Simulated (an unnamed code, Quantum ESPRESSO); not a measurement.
# 1T-CdF2, 2 layers, AB stacking in a field-effect set-up, part 7 of 8

Aim: where the induced charge goes and how the bands change when 1T-CdF2, 2 layers, AB stacking is doped by a gate.

Quantum ESPRESSO 7.5; plane-wave DFT, PBE, GBRV ultrasoft pseudopotentials; geometry by the unnamed code with PAW datasets.

So far. Step 14 (Band structure: charge 0.0385 e against a gate): Along this path the valence top lies at M and the conduction bottom at Γ. The valence levels at M and Γ lie only 0.05 eV apart, so strain, functional or spin-orbit coupling can change their order. Step 19 (Bands along a path: charge 0.0771 e against a gate): Along this path the valence top lies at M and the conduction bottom at Γ.

## 21. Projections on atomic orbitals

Level of this step: projected DOS under the gate (Quantum ESPRESSO).

Projections on atomic orbitals tell which layers and orbitals hold the states near the zero of energy.

File pdos.in:

```
&projwfc
  prefix = 'g3'
  outdir = './out'
  filpdos = 'pdos'
  Emin = -9.204
  Emax = -3.204
  DeltaE = 0.04
  ngauss = 0
  degauss = 0.005
/
```

Launch:

```bash
> OMP_NUM_THREADS=1 mpirun -n 4 projwfc.x -in pdos.in > pdos.out
```

Log:

```text
[banner, memory and clock lines left out]
Program PROJWFC v.7.5 starts

          URL

     ./out/g3.save/

     IMPORTANT: XC functional enforced from input :
     Exchange-correlation= PBE
                           (   1   4   3   4   0   0   0)
     Any further DFT definition will be discarded
     Please, verify this is what you really want

     Adding charged plate to compensate the charge of the system - add_gatefield
     see PRB 89, 245406 (2014), works only for 2D systems perpendicular to z
                                i.e. 3rd lattice vector is (0,0,c)

        prefactor of the potential in [Ha a.u.]:     0.011882
               position of the gate within cell:     0.19354
         ion-gate + gate-gate contribution to the total energy:    14.613198
                         gate-gate contribution:     0.008646

        Adding potential to prevent charge spilling into region of the gate
        Potential is linearly increased and decreased within the first/last eopreg of block_size
        block_size =  0.13348 in units of unit cell length
        block_height =  2.00000 in Ry

     Check: negative core charge=   -0.000001

     negative rho (up, down):  4.258E-02 0.000E+00

     Adding external electric field

     Computed dipole along edir(3) :
        Dipole                0.9263 Ry au,          2.3545 Debye
        Dipole field          0.0050 Ry au,

        Potential amp.       -0.5653 Ry
        Total length         56.0643 bohr

     Gaussian broadening (read from input): ngauss,degauss=   0    0.005000

     Calling projwave ....
     one sub-group per band group will be used

     linear algebra parallelized on   4 procs

  Problem Sizes
  natomwfc =           34
  nx       =           17
  nbnd     =           32
  nkstot   =           19
  npwx     =         2500
  nkb      =           68

     Atomic states used for projection
     (read from pseudopotential files):

     state #   1: atom   1 (F  ), wfc  1 (l=0 m= 1)
     state #   2: atom   1 (F  ), wfc  2 (l=1 m= 1)
     state #   3: atom   1 (F  ), wfc  2 (l=1 m= 2)
     state #   4: atom   1 (F  ), wfc  2 (l=1 m= 3)
     state #   5: atom   2 (Cd ), wfc  1 (l=2 m= 1)
     state #   6: atom   2 (Cd ), wfc  1 (l=2 m= 2)
     state #   7: atom   2 (Cd ), wfc  1 (l=2 m= 3)
     state #   8: atom   2 (Cd ), wfc  1 (l=2 m= 4)
     state #   9: atom   2 (Cd ), wfc  1 (l=2 m= 5)
     state #  10: atom   2 (Cd ), wfc  2 (l=0 m= 1)
     state #  11: atom   2 (Cd ), wfc  3 (l=1 m= 1)
     state #  12: atom   2 (Cd ), wfc  3 (l=1 m= 2)
     state #  13: atom   2 (Cd ), wfc  3 (l=1 m= 3)
     state #  14: atom   3 (F  ), wfc  1 (l=0 m= 1)
     state #  15: atom   3 (F  ), wfc  2 (l=1 m= 1)
     state #  16: atom   3 (F  ), wfc  2 (l=1 m= 2)
     state #  17: atom   3 (F  ), wfc  2 (l=1 m= 3)
     state #  18: atom   4 (F  ), wfc  1 (l=0 m= 1)
     state #  19: atom   4 (F  ), wfc  2 (l=1 m= 1)
     state #  20: atom   4 (F  ), wfc  2 (l=1 m= 2)
     state #  21: atom   4 (F  ), wfc  2 (l=1 m= 3)
     state #  22: atom   5 (Cd ), wfc  1 (l=2 m= 1)
     state #  23: atom   5 (Cd ), wfc  1 (l=2 m= 2)
     state #  24: atom   5 (Cd ), wfc  1 (l=2 m= 3)
     state #  25: atom   5 (Cd ), wfc  1 (l=2 m= 4)
     state #  26: atom   5 (Cd ), wfc  1 (l=2 m= 5)
     state #  27: atom   5 (Cd ), wfc  2 (l=0 m= 1)
     state #  28: atom   5 (Cd ), wfc  3 (l=1 m= 1)
     state #  29: atom   5 (Cd ), wfc  3 (l=1 m= 2)
     state #  30: atom   5 (Cd ), wfc  3 (l=1 m= 3)
     state #  31: atom   6 (F  ), wfc  1 (l=0 m= 1)
     state #  32: atom   6 (F  ), wfc  2 (l=1 m= 1)
     state #  33: atom   6 (F  ), wfc  2 (l=1 m= 2)
     state #  34: atom   6 (F  ), wfc  2 (l=1 m= 3)

[... projections of each state ...]
Lowdin Charges:

     Atom #   1: total charge =   7.3893, s =  1.8596,
     Atom #   1: total charge =   7.3893, p =  5.5297, pz=  1.9069, px=  1.8114, py=  1.8114,
     Atom #   1: total charge =   7.3893, d =  0.0000, dz2=  0.0000, dxz=  0.0000, dyz=  0.0000, dx2-y2=  0.0000, dxy=  0.0000,
     Atom #   2: total charge =  11.1095, s =  0.4143,
     Atom #   2: total charge =  11.1095, p =  0.7187, pz=  0.2043, px=  0.2572, py=  0.2572,
     Atom #   2: total charge =  11.1095, d =  9.9765, dz2=  1.9963, dxz=  1.9953, dyz=  1.9953, dx2-y2=  1.9948, dxy=  1.9948,
     Atom #   3: total charge =   7.3904, s =  1.8484,
     Atom #   3: total charge =   7.3904, p =  5.5420, pz=  1.8719, px=  1.8350, py=  1.8350,
     Atom #   3: total charge =   7.3904, d =  0.0000, dz2=  0.0000, dxz=  0.0000, dyz=  0.0000, dx2-y2=  0.0000, dxy=  0.0000,
     Atom #   4: total charge =   7.3975, s =  1.8479,
     Atom #   4: total charge =   7.3975, p =  5.5496, pz=  1.8697, px=  1.8400, py=  1.8400,
     Atom #   4: total charge =   7.3975, d =  0.0000, dz2=  0.0000, dxz=  0.0000, dyz=  0.0000, dx2-y2=  0.0000, dxy=  0.0000,
     Atom #   5: total charge =  11.1334, s =  0.4187,
     Atom #   5: total charge =  11.1334, p =  0.7296, pz=  0.2122, px=  0.2587, py=  0.2587,
     Atom #   5: total charge =  11.1334, d =  9.9850, dz2=  1.9958, dxz=  1.9975, dyz=  1.9975, dx2-y2=  1.9971, dxy=  1.9971,
     Atom #   6: total charge =   7.4265, s =  1.8581,
     Atom #   6: total charge =   7.4265, p =  5.5684, pz=  1.9187, px=  1.8248, py=  1.8248,
     Atom #   6: total charge =   7.4265, d =  0.0000, dz2=  0.0000, dxz=  0.0000, dyz=  0.0000, dx2-y2=  0.0000, dxy=  0.0000,
     Spilling Parameter:   0.0015
```

Read from the output:

```
spilling of the projection : 0.0015
```

The density of states has structure finer than the step of the table below, so its rows give means over 0.2 eV, whole bins alone (the curve runs from -3.00 to 3.04 eV). Peaks (eV: height): -2.40: 8.3, -2.20: 9.15, -1.96: 12.2, -0.88: 9.55, -0.72: 11.2, -0.40: 18.4, -0.20: 14.6.

Gaussian width 0.005 Ry. Density of states against energy, zero at the Fermi level; means over each step:

```csv
energy (eV),density of states (states/eV a cell)
-2.8,2.48
-2.6,3.10
-2.4,7.14
-2.2,7.11
-2.0,9.43
-1.8,9.81
-1.6,7.72
-1.4,5.54
-1.2,4.33
-1.0,5.91
-0.8,8.57
-0.6,10.1
-0.4,14.8
-0.2,10.6
0.0,0.845
0.2,0
```

Projected DOS an atom over height of the atomic layer and energy from the Fermi level. Columns are the atomic layers from the bottom up.

Ten even steps from '_' (0.00 states/eV) to '@' (4.33 states/eV), each cell a mean:
```
____________
____________
____________
____________
____________
____________
____________
____________
____________
____________
____________
%%::==______
@@..==++::##
==__::++..**
--__::::__++
::__..::__--
::__==--__--
--::**==..--
--..==--..==
::..::--::==
____..::__..
____....____
```
Columns: height of the atomic layer (Å) from 12.3 to 17.7 (not evenly spaced); rows upwards: energy from the Fermi level (eV) from -3.00 to 3.04.

The atomic orbitals miss 0.1 % of the occupied states; for empty states the projections can miss much more.

On so few k points the sharp peaks and dips of the DOS are largely sampling.

(Continued in part 8 of 8.)

[Logs are printed without paths, hosts, clocks, repeated set-up lines and the standing remarks that a program may print on its own settings, such as how far it seeks lower states.]

[Hosts, paths, dates, database ids (printed as entryN), source tags and the programs' standing remarks are cut or masked in the printed files.]

[Maps of the electrostatic potential energy from the unnamed code leave out the sawtooth potential of an applied field or a dipole correction, so their vacuum need not be flat; planar profiles and work functions include it.]
